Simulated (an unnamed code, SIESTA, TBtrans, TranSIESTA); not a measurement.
# Ag chain with one bond drawn out by 0.5 Å: electron transport

Which level of theory is enough for the transmission of Ag chain with one bond drawn out by 0.5 Å? The current runs along the third cell vector; the first and last atoms are layers of the leads.

Calculated with SIESTA 5.4.2, TranSIESTA 5.4.2, TBtrans 5.4.2 and the unnamed code; PBE, numerical atomic orbitals (DZP), PseudoDojo norm-conserving files converted to PSML; other levels are named step by step, in the first sound run; inputs show where later runs differ.

### 1. The starting structure

The cell holds 10 atoms: 10 Ag. Its edges and angles: a = 9.000 Å, b = 9.000 Å, c = 27.100 Å, α = 90.0°, β = 90.0°, γ = 90.0°. Regions: left electrode layer, 3 atoms (3 Ag); scattering region, 4 atoms (4 Ag); right electrode layer, 3 atoms (3 Ag). Vacuum lies along a and b. The structure's axis is c.

Structure file:

```cif
data_structure
_symmetry_space_group_name_H-M 'P 1'
_symmetry_Int_Tables_number 1
_cell_length_a 9.0000
_cell_length_b 9.0000
_cell_length_c 27.1000
_cell_angle_alpha 90.000
_cell_angle_beta 90.000
_cell_angle_gamma 90.000
_cell_volume 2195.10
loop_
_atom_site_label
_atom_site_type_symbol
_atom_site_fract_x
_atom_site_fract_y
_atom_site_fract_z
_atom_site_occupancy
Ag1 Ag 0.50000 0.50000 0.04908 1
Ag2 Ag 0.50000 0.50000 0.14723 1
Ag3 Ag 0.50000 0.50000 0.24539 1
Ag4 Ag 0.50000 0.50000 0.34354 1
Ag5 Ag 0.50000 0.50000 0.44170 1
Ag6 Ag 0.50000 0.50000 0.55830 1
Ag7 Ag 0.50000 0.50000 0.65646 1
Ag8 Ag 0.50000 0.50000 0.75461 1
Ag9 Ag 0.50000 0.50000 0.85277 1
Ag10 Ag 0.50000 0.50000 0.95092 1
```

### 2. Bulk run of the lead

First the electrode alone: a periodic run of one principal layer, saved for the self-energies. Its Fermi level is the reference for all that follows.

ELEC.fdf reads:

```
SystemLabel ELEC
NumberOfAtoms 3
NumberOfSpecies 1
%block ChemicalSpeciesLabel
  1 47 Ag
%endblock ChemicalSpeciesLabel
LatticeConstant 1.0 Ang
%block LatticeVectors
  9.000000 0.000000 0.000000
  0.000000 9.000000 0.000000
  0.000000 0.000000 7.980000
%endblock LatticeVectors
AtomicCoordinatesFormat Ang
%block AtomicCoordinatesAndAtomicSpecies
  4.500000 4.500000 1.330000 1
  4.500000 4.500000 3.990000 1
  4.500000 4.500000 6.650000 1
%endblock AtomicCoordinatesAndAtomicSpecies
XC.Functional GGA
XC.Authors PBE
PAO.BasisSize DZP
PAO.EnergyShift 0.01 Ry
PAO.SplitNorm 0.15
Mesh.Cutoff 300 Ry
ElectronicTemperature 300 K
Spin non-polarized
MaxSCFIterations 200
SCF.MustConverge true
SCF.DM.Tolerance 0.0001
SCF.H.Tolerance 0.001 eV
SCF.Mixer.Method Pulay
SCF.Mixer.Weight 0.1
SCF.Mixer.History 10
WriteMullikenPop 1
%block kgrid.MonkhorstPack
  1 0 0 0.0
  0 1 0 0.0
  0 0 38 0.0
%endblock kgrid.MonkhorstPack
Diag.ParallelOverK true
TS.HS.Save true
TS.DE.Save true
```

On the command line:

```bash
$ OMP_NUM_THREADS=1 mpirun -n 2 siesta ELEC.fdf > dzp.lead.out
```

The program printed:

```text
[set-up: chosen lines alone; mixer, timer, moment and ruler lines and repeats of a warning are left out throughout]
                           *  WELCOME TO SIESTA  *
reinit: Reading from file ELEC.fdf
reinit: System Label: ELEC
Semicore shell(s) with  8 electrons included in the valence for Ag
%block PAO.Basis                 # Define Basis set
# WARNING: This information might be incomplete!
Ag                    5                    # Species label, number of l-shells
 n=4   0   1                         # n, l, Nzeta
   2.481
   1.000
 n=5   0   2                         # n, l, Nzeta
   6.899      5.057
   1.000      1.000
 n=4   1   1                         # n, l, Nzeta
   2.799
   1.000
 n=5   1   1                         # n, l, Nzeta
   6.899
   1.000
 n=4   2   2                         # n, l, Nzeta
   4.369      2.859
   1.000      1.000
%endblock PAO.Basis
siesta: System type = chain
initatomlists: Number of atoms, orbitals, and projectors:      3    57    54
redata: Spin configuration                          = none
redata: Mesh Cutoff                                 =   300.0000 Ry
redata: Max. number of SCF Iter                     =      200
Total number of electrons:    57.000000
siesta: k-grid: Number of k-points = 20
Attempting to read DM from file... Failed...
InitMesh: MESH = 96 x 96 x 90 = 829440
InitMesh: Mesh cutoff (required, used) =   300.000   314.456 Ry
[...]
iscf     Eharris(eV)        E_KS(eV)     FreeEng(eV)     dDmax    Ef(eV) dHmax(eV)
   scf:    1   -12604.166376   -12630.587308   -12630.607920  1.592532 -2.130431 16.119128
   scf:    2   -12648.560382   -12640.744766   -12640.755525  0.779220 -3.217904  8.813787
   scf:    3   -12646.080215   -12643.832793   -12643.835399  0.339302 -3.734324  3.520562
   scf:    4   -12644.608542   -12644.356165   -12644.358676  0.166562 -4.059641  0.252267
   scf:    5   -12644.359200   -12644.357810   -12644.360325  0.007022 -4.098247  0.123864
   scf:    6   -12644.358644   -12644.358306   -12644.360826  0.005662 -4.130883  0.020474
   scf:    7   -12644.358333   -12644.358324   -12644.360843  0.001091 -4.134636  0.000817
mix: Pulay -- inversion failed, > SVD [rank/size] 4 / 6
   scf:    8   -12644.358324   -12644.358324   -12644.360843  0.000018 -4.134666  0.000463
SCF Convergence by DM+H criterion
max |DM_out - DM_in|         :     0.0000178930
max |H_out - H_in|      (eV) :     0.0004628690
SCF cycle converged after 8 iterations
[...]
siesta: E_KS(eV) =           -12644.3583
[...]
Max    0.000000    constrained
[...]
siesta: Final energy (eV):
siesta:  Band Struct. =   -1810.823449
siesta:       Kinetic =    4360.586715
siesta:       Hartree =    9395.988394
siesta:         Edftu =       0.000000
siesta:       Eso     =       0.000000
siesta:    Ext. field =       0.000000
siesta:         Exch. =   -1791.401991
siesta:         Corr. =    -100.484602
siesta:     Bulk bias =       0.000000
siesta:   Exch.-corr. =   -1891.886593
siesta:  Ion-electron =  -23379.978572
siesta:       Ion-ion =   -1129.068267
siesta:       Ekinion =       0.000000
siesta: D3 dispersion =       0.000000
siesta:         Total =  -12644.358324
siesta:         Fermi =      -4.134666
[...]
WARNING: BASIS_ENTHALPY and BASIS_HARRIS_ENTHALPY files are deprecated. They will be removed in future releases.
[...]
Mulliken Atomic Populations:
Atom #   charge [q] valence [e]  Species
     1    -0.000000   19.000000  Ag
     2     0.000000   19.000000  Ag
     3     0.000000   19.000000  Ag
--------------------
 Total    -0.000000
[...]
Job completed
Job completed
```

Elapsed: 4.1 s, on 2 MPI ranks of Arm Neoverse V2, shared host; peak memory 0.41 GiB.

Numbers from this step:

| Quantity | Value |
| --- | --- |
| free energy | -12644.3608 eV |
| Fermi energy | -4.135 eV |
| orbitals | 57 |
| largest coupling past the next principal layer | 0 eV |

SIESTA lists orbital radii in bohr. The longest on the lead's atoms, 6.90 bohr, is 3.65 Å, so two such orbitals overlap up to 7.30 Å; the nearest atoms of layers two apart are 10.64 Å apart. The projectors of the pseudopotentials let the Hamiltonian reach a little farther than the overlap.

A principal layer may touch only the next one. The stored Hamiltonian has no element past the next layer.

### 3. Self-consistent junction, 0 V, case PBE, DZP

This step: PBE, numerical atomic orbitals (DZP), PseudoDojo norm-conserving files converted to PSML; open system by non-equilibrium Green functions (TranSIESTA 5.4.2).

The scattering region is made self-consistent with the leads attached; the density comes from a contour in the complex plane, and the charge is free to flow in or out.

DEV.fdf reads:

```
SystemLabel DEV
NumberOfAtoms 10
NumberOfSpecies 1
%block ChemicalSpeciesLabel
  1 47 Ag
%endblock ChemicalSpeciesLabel
LatticeConstant 1.0 Ang
%block LatticeVectors
  9.000000 0.000000 0.000000
  0.000000 9.000000 0.000000
  0.000000 0.000000 27.100000
%endblock LatticeVectors
AtomicCoordinatesFormat Ang
%block AtomicCoordinatesAndAtomicSpecies
  4.500000 4.500000 1.330000 1
  4.500000 4.500000 3.990000 1
  4.500000 4.500000 6.650000 1
  4.500000 4.500000 9.310000 1
  4.500000 4.500000 11.970000 1
  4.500000 4.500000 15.130000 1
  4.500000 4.500000 17.790000 1
  4.500000 4.500000 20.450000 1
  4.500000 4.500000 23.110000 1
  4.500000 4.500000 25.770000 1
%endblock AtomicCoordinatesAndAtomicSpecies
XC.Functional GGA
XC.Authors PBE
PAO.BasisSize DZP
PAO.EnergyShift 0.01 Ry
PAO.SplitNorm 0.15
Mesh.Cutoff 300 Ry
ElectronicTemperature 300 K
Spin non-polarized
MaxSCFIterations 200
SCF.MustConverge true
SCF.DM.Tolerance 0.002
SCF.H.Tolerance 0.03 eV
TS.SCF.DM.Tolerance 0.0001
TS.SCF.H.Tolerance 2.205e-04 Ry
SCF.Mixer.Method Pulay
SCF.Mixer.Weight 0.1
SCF.Mixer.History 10
WriteMullikenPop 1
%block kgrid.MonkhorstPack
  1 0 0 0.0
  0 1 0 0.0
  0 0 6 0.0
%endblock kgrid.MonkhorstPack
%block TS.Elecs
  Left
  Right
%endblock TS.Elecs
%block TS.Elec.Left
  HS ELEC.TSHS
  DM-init bulk
  chemical-potential Left
  semi-inf-direction -A3
  electrode-position 1
  bulk true
  Eta 0.0001 eV
  Out-of-core true
  tbt.Out-of-core false
%endblock TS.Elec.Left
%block TS.Elec.Right
  HS ELEC.TSHS
  DM-init bulk
  chemical-potential Right
  semi-inf-direction +A3
  electrode-position end -1
  bulk true
  Eta 0.0001 eV
  Out-of-core true
  tbt.Out-of-core false
%endblock TS.Elec.Right
%block TS.ChemPots
  Left
  Right
%endblock TS.ChemPots
%block TS.ChemPot.Left
  mu V/2
  contour.eq
    begin
      C-Left
      T-Left
    end
%endblock TS.ChemPot.Left
%block TS.Contour.C-Left
  part circle
  from -110.0 eV + V/2 to -10 kT + V/2
  points 40
  method g-legendre
%endblock TS.Contour.C-Left
%block TS.Contour.T-Left
  part tail
  from prev to inf
  points 10
  method g-fermi
%endblock TS.Contour.T-Left
%block TS.ChemPot.Right
  mu -V/2
  contour.eq
    begin
      C-Right
      T-Right
    end
%endblock TS.ChemPot.Right
%block TS.Contour.C-Right
  part circle
  from -110.0 eV - V/2 to -10 kT - V/2
  points 40
  method g-legendre
%endblock TS.Contour.C-Right
%block TS.Contour.T-Right
  part tail
  from prev to inf
  points 10
  method g-fermi
%endblock TS.Contour.T-Right
TS.Elecs.Neglect.Principal true
TS.Contours.Eq.Pole 2.5 eV
%block TS.Contours.nEq
  neq
%endblock TS.Contours.nEq
%block TS.Contour.nEq.neq
  part line
  from -|V|/2 - 5 kT to |V|/2 + 5 kT
  delta 0.02 eV
  method mid-rule
%endblock TS.Contour.nEq.neq
SaveElectrostaticPotential true
DM.UseSaveDM true
SolutionMethod transiesta
TS.Voltage 0 eV
TS.SCF.dQ.Converge false
TS.Contours.nEq.Eta 0.005 eV
```

On the command line:

```bash
$ OMP_NUM_THREADS=1 mpirun -n 2 siesta DEV.fdf > dzp.scf0.out
```

The program printed:

```text
[set-up: chosen lines alone; mixer, timer, moment and ruler lines and repeats of a warning are left out throughout]
                           *  WELCOME TO SIESTA  *
reinit: Reading from file DEV.fdf
reinit: System Label: DEV
Semicore shell(s) with  8 electrons included in the valence for Ag
# WARNING: This information might be incomplete!
siesta: System type = chain
initatomlists: Number of atoms, orbitals, and projectors:     10   190   180
redata: Spin configuration                          = none
redata: Mesh Cutoff                                 =   300.0000 Ry
redata: Max. number of SCF Iter                     =      200
Total number of electrons:   190.000000
siesta: k-grid: Number of k-points = 4
ts: Voltage                                         =    0.0000 Volts
ts: Electronic temperature                          =  300.000000 K
ts: Solution method                                 =    BTD
ts:           >> Electrodes <<
ts: >> Left
ts:   Semi-infinite direction for electrode         = negative wrt. E3
ts:   Chemical shift                                =    0.000000 eV
ts:   Electronic temperature                        =  300.000000 K
ts:   Bulk H, S in electrode region                 =    T
ts: >> Right
ts:   Semi-infinite direction for electrode         = positive wrt. E3
ts:   Chemical shift                                =    0.000000 eV
ts:   Electronic temperature                        =  300.000000 K
ts:   Bulk H, S in electrode region                 =    T
ts:            >> Residual contour <<
ts:    Number of poles                              =   16
ts:          >> Equilibrium contour <<
 Left principal cell is perfect!
 Right principal cell is perfect!
Attempting to read DM, EDM from TSDE file... Failed...
Attempting to read DM from file... Failed...
transiesta: Initialization run using siesta
InitMesh: MESH = 96 x 96 x 288 = 2654208
InitMesh: Mesh cutoff (required, used) =   300.000   312.139 Ry
[...]
iscf     Eharris(eV)        E_KS(eV)     FreeEng(eV)     dDmax    Ef(eV) dHmax(eV)
   scf:    1   -42014.265375   -42101.441235   -42101.518159  1.601611 -2.157418 18.403769
   scf:    2   -42144.337720   -42131.250695   -42131.298826  1.124573 -2.893289 19.974562
   scf:    3   -42144.093564   -42138.579193   -42138.586681  0.207702 -3.283864 11.050078
   scf:    4   -42151.210015   -42146.127424   -42146.136284  0.366609 -3.902386  3.167061
   scf:    5   -42147.770527   -42147.036308   -42147.045609  0.078415 -4.054095  1.730750
   scf:    6   -42147.527099   -42147.386609   -42147.396306  0.086573 -4.183544  0.211975
   scf:    7   -42147.381219   -42147.386810   -42147.396432  0.013741 -4.168850  0.303352
   scf:    8   -42147.388243   -42147.387711   -42147.397377  0.003620 -4.184044  0.187758
   scf:    9   -42147.388951   -42147.389100   -42147.398887  0.008477 -4.226162  0.106004
   scf:   10   -42147.389425   -42147.389319   -42147.399085  0.002024 -4.224422  0.040834
   scf:   11   -42147.389503   -42147.389495   -42147.399241  0.003070 -4.227361  0.008201
   scf:   12   -42147.389496   -42147.389497   -42147.399246  0.000540 -4.227602  0.005126
SCF Convergence by DM+H criterion
max |DM_out - DM_in|         :     0.0005398541
max |H_out - H_in|      (eV) :     0.0051258086
SCF cycle converged after 12 iterations
[...]
*  WELCOME TO TRANSIESTA  *
[...]
transiesta: Initializing bulk DM in electrodes.
[...]
transiesta: Charge distribution, target =    190.00000
Total charge                  [Q]  :    189.97688
Device                        [D]  :     75.65852
Left                          [E1] :    56.64804
Left                 / device [C1] :     0.33516
Right                         [E2] :    56.64804
Right                / device [C2] :     0.33516
Other                         [O]  :      0.35196
Excess charge                [dQ]  : -2.31165E-02
ts-q:         D        E1        C1        E2        C2         dQ
ts-q:    75.673    56.648     0.342    56.648     0.342  0.462E-02
[...]
iscf     Eharris(eV)        E_KS(eV)     FreeEng(eV)     dDmax    Ef(eV) dHmax(eV)
ts-scf:    1   -50542.176449   -50541.830668   -50541.830668  0.018215 -4.227602  0.086366
ts-q:    75.659    56.648     0.340    56.648     0.340 -0.127E-01
ts-scf:    2   -50541.613337   -50541.723158   -50541.723158  0.004768 -4.227602  0.027893
ts-q:    75.660    56.648     0.340    56.648     0.340 -0.121E-01
ts-scf:    3   -50541.719868   -50541.721480   -50541.721480  0.000501 -4.227602  0.024602
ts-q:    75.659    56.648     0.340    56.648     0.340 -0.133E-01
ts-scf:    4   -50541.687751   -50541.704696   -50541.704696  0.001370 -4.227602  0.018104
ts-q:    75.659    56.648     0.340    56.648     0.340 -0.123E-01
ts-scf:    5   -50541.732128   -50541.718366   -50541.718366  0.001772 -4.227602  0.004896
ts-q:    75.658    56.648     0.341    56.648     0.341 -0.122E-01
ts-scf:    6   -50541.731594   -50541.724978   -50541.724978  0.000679 -4.227602  0.001340
ts-q:    75.659    56.648     0.341    56.648     0.341 -0.121E-01
ts-scf:    7   -50541.725032   -50541.725000   -50541.725000  0.000171 -4.227602  0.001358
ts-q:    75.658    56.648     0.341    56.648     0.341 -0.125E-01
ts-scf:    8   -50541.720065   -50541.722552   -50541.722552  0.000098 -4.227602  0.000935
SCF Convergence by DM+H criterion
max |DM_out - DM_in|         :     0.0000984694
max |H_out - H_in|      (eV) :     0.0009353231
     Q(TS) - Q(dev)          :    -0.0124771178
SCF cycle converged after 8 iterations
[...]
siesta: E_KS(eV) =           -42147.4840
[...]
Max    0.299803    constrained
[...]
Max    0.299803    constrained
[...]
transiesta: Charge distribution, target =    190.00000
Total charge                  [Q]  :    189.98752
Device                        [D]  :     75.65835
Left                          [E1] :    56.64804
Left                 / device [C1] :     0.34057
Right                         [E2] :    56.64804
Right                / device [C2] :     0.34057
Other                         [O]  :      0.35196
Excess charge                [dQ]  : -1.24771E-02
[...]
siesta: Final energy (eV):
siesta:  Band Struct. =   -6049.273847
siesta:       Kinetic =   14537.972752
siesta:       Hartree =   31102.741312
siesta:         Edftu =       0.000000
siesta:       Eso     =       0.000000
siesta:    Ext. field =       0.000000
siesta:         Exch. =   -5971.383317
siesta:         Corr. =    -334.778758
siesta:     Bulk bias =       0.000000
siesta:   Exch.-corr. =   -6306.162075
siesta:  Ion-electron =  -77514.940543
siesta:       Ion-ion =   -3967.095473
siesta:       Ekinion =       0.000000
siesta: D3 dispersion =       0.000000
siesta:         Total =  -42147.484028
ts:         E-dN  =       0.000000
ts:     Band Stru =   -2417.321321
ts:       Kinetic =    5818.108569
ts:      Ion-elec =  -77189.314884
ts:         Total =  -50541.722552
siesta:         Fermi =      -4.227602
siesta: Atomic forces (eV/Ang):
siesta:      1    0.000000    0.000000    0.005263
siesta:      2    0.000000    0.000000    0.021901
siesta:      3    0.000000    0.000000   -0.021348
siesta:      4    0.000000    0.000000    0.070826
siesta:      5    0.000000   -0.000000    0.299803
siesta:      6    0.000000    0.000000   -0.299803
siesta:      7    0.000000   -0.000000   -0.070826
siesta:      8    0.000000    0.000000    0.021348
siesta:      9    0.000000    0.000000   -0.021901
siesta:     10    0.000000   -0.000000   -0.005263
siesta: ----------------------------------------
siesta:    Tot    0.000000    0.000000   -0.000000
[...]
WARNING: BASIS_ENTHALPY and BASIS_HARRIS_ENTHALPY files are deprecated. They will be removed in future releases.
[...]
Mulliken Atomic Populations:
Atom #   charge [q] valence [e]  Species
     1    -0.000000   19.000000  Ag
     2    -0.000054   19.000054  Ag
     3     0.005750   18.994250  Ag
     4    -0.026416   19.026416  Ag
     5     0.026959   18.973041  Ag
     6     0.026959   18.973041  Ag
     7    -0.026416   19.026416  Ag
     8     0.005750   18.994250  Ag
     9    -0.000054   19.000054  Ag
    10     0.000000   19.000000  Ag
--------------------
 Total     0.012477
[...]
dhscf: Vacuum level (max, mean) =    0.052826    0.022728 eV
[...]
Job completed
Job completed
```

Run time: 23 s. Hardware: 2 MPI ranks; peak memory 0.67 GiB.

This step gave:

```
orbitals                         : 190
excess charge of the open region : -0.0125 e
```

The open region is not held to a fixed charge; it ends 0.013 electron under neutrality, which is small.

(Continued in part 2 of 4.)

[Logs are printed without paths, hosts, clocks, repeated set-up lines and the standing remarks that a program may print on its own settings, such as how far it seeks lower states.]

[Hosts, paths, dates, database ids (printed as entryN), source tags and the programs' standing remarks are cut or masked in the printed files.]

[The hand estimate by Mott's formula is printed only where it lies within 25 % of the full integral.]
